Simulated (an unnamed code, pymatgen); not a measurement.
## What cell gives these lines?

A single-phase powder gives the lines below with Cu Kα1 X-rays, λ = 1.54056 Å. Its formula is Co2P2Ru. Its calculated density is 7.85 g/cm³.

The pattern is calculated, not measured: kinematic powder X-ray diffraction, neutral independent atoms without anomalous dispersion, Lorentz-polarisation factor of an unpolarised beam without monochromator (pymatgen; isotropic B of 1.3 Å² (Ru), 1.58 Å² (Co) and 1.41 Å² (P)). Listed are lines of intensity 1 or more between 0° and 80°.

```tsv
2θ (°)	d (Å)	I
26.554	3.3541	19.9
35.175	2.5492	2.4
38.642	2.3281	41.2
39.369	2.2868	14.2
40.477	2.2267	100.0
50.595	1.8026	35.5
53.809	1.7023	3.8
56.348	1.6314	14.6
58.041	1.5878	4.0
65.427	1.4253	13.6
65.928	1.4157	9.1
72.132	1.3084	9.9
74.360	1.2746	8.6
77.657	1.2285	1.2
79.109	1.2096	8.8
```

Q: What are the crystal system, the lattice parameters and the possible space groups?

A cell with tetragonal axes accounts for every line: 1/d² = (h² + k²)/a² + l²/c². Least squares over the listed lines gives 1/a² = 0.076939 and 1/c² = 0.011951 Å⁻².

```
2θ (°)  1/d² obs  hkl  1/d² calc
26.554   0.08889  101    0.08889
35.175   0.15388  110    0.15388
38.642   0.18450  103    0.18450
39.369   0.19123  004    0.19122
40.477   0.20169  112    0.20168
50.595   0.30776  200    0.30776
53.809   0.34510  114    0.34510
56.348   0.37572  105    0.37573
58.041   0.39665  211    0.39665
65.427   0.49226  213    0.49226
65.928   0.49898  204    0.49898
72.132   0.58414  116    0.58413
74.360   0.61551  220    0.61551
77.657   0.66256  107    0.66256
79.109   0.68348  215    0.68348
```

Cell: a = 3.6052 Å, c = 9.1472 Å; volume 118.9 Å³.

All indices obey h+k+l=2n, so the lattice is body-centred (I). The space group sets no further condition on zones or rows. Absences alone leave I4, I-4, I4/m, I422, I4mm, I-4m2, I-42m and I4/mmm; intensities must choose among them. The listed lines don't settle it: they also obey conditions that the true group lacks (for one, 00l: l=4n), since the lines that break them are weak, overlapped or out of range. Groups such as I4_1 and I4_122, each with conditions of its own, can't be excluded from this list.

Z = ρV/(1.6605 M) = 7.85 × 118.9/(1.6605 × 280.88) = 2.00, so Z = 2.

The structure behind the pattern is Co2P2Ru in I4/mmm (no. 139):

| site | atom | x | y | z |
| --- | --- | --- | --- | --- |
| 2a | Ru | 0 | 0 | 0 |
| 4d | Co | 1/2 | 0 | 1/4 |
| 4e | P | 0 | 0 | 0.3834 |

A made-up structure: cell and coordinates come from a PBE relaxation of a made-up starting structure.

What the underlying runs cost (Co2P2Ru), all on 4 threads of Arm Neoverse V1, shared host:

| program | run | level | atoms | k-mesh | cutoff | wall time |
| --- | --- | --- | --- | --- | --- | --- |
| pymatgen | X-ray powder pattern | – | – | – | – | 1.6 s |
| unnamed code | cell relaxation | PBE, spin-polarised | 5 | 10×10×10 | 420 eV | 92 s |

[Logs are printed without paths, hosts, clocks, repeated set-up lines and the standing remarks that a program may print on its own settings, such as how far it seeks lower states.]

[A formula made up here can match a known compound.]
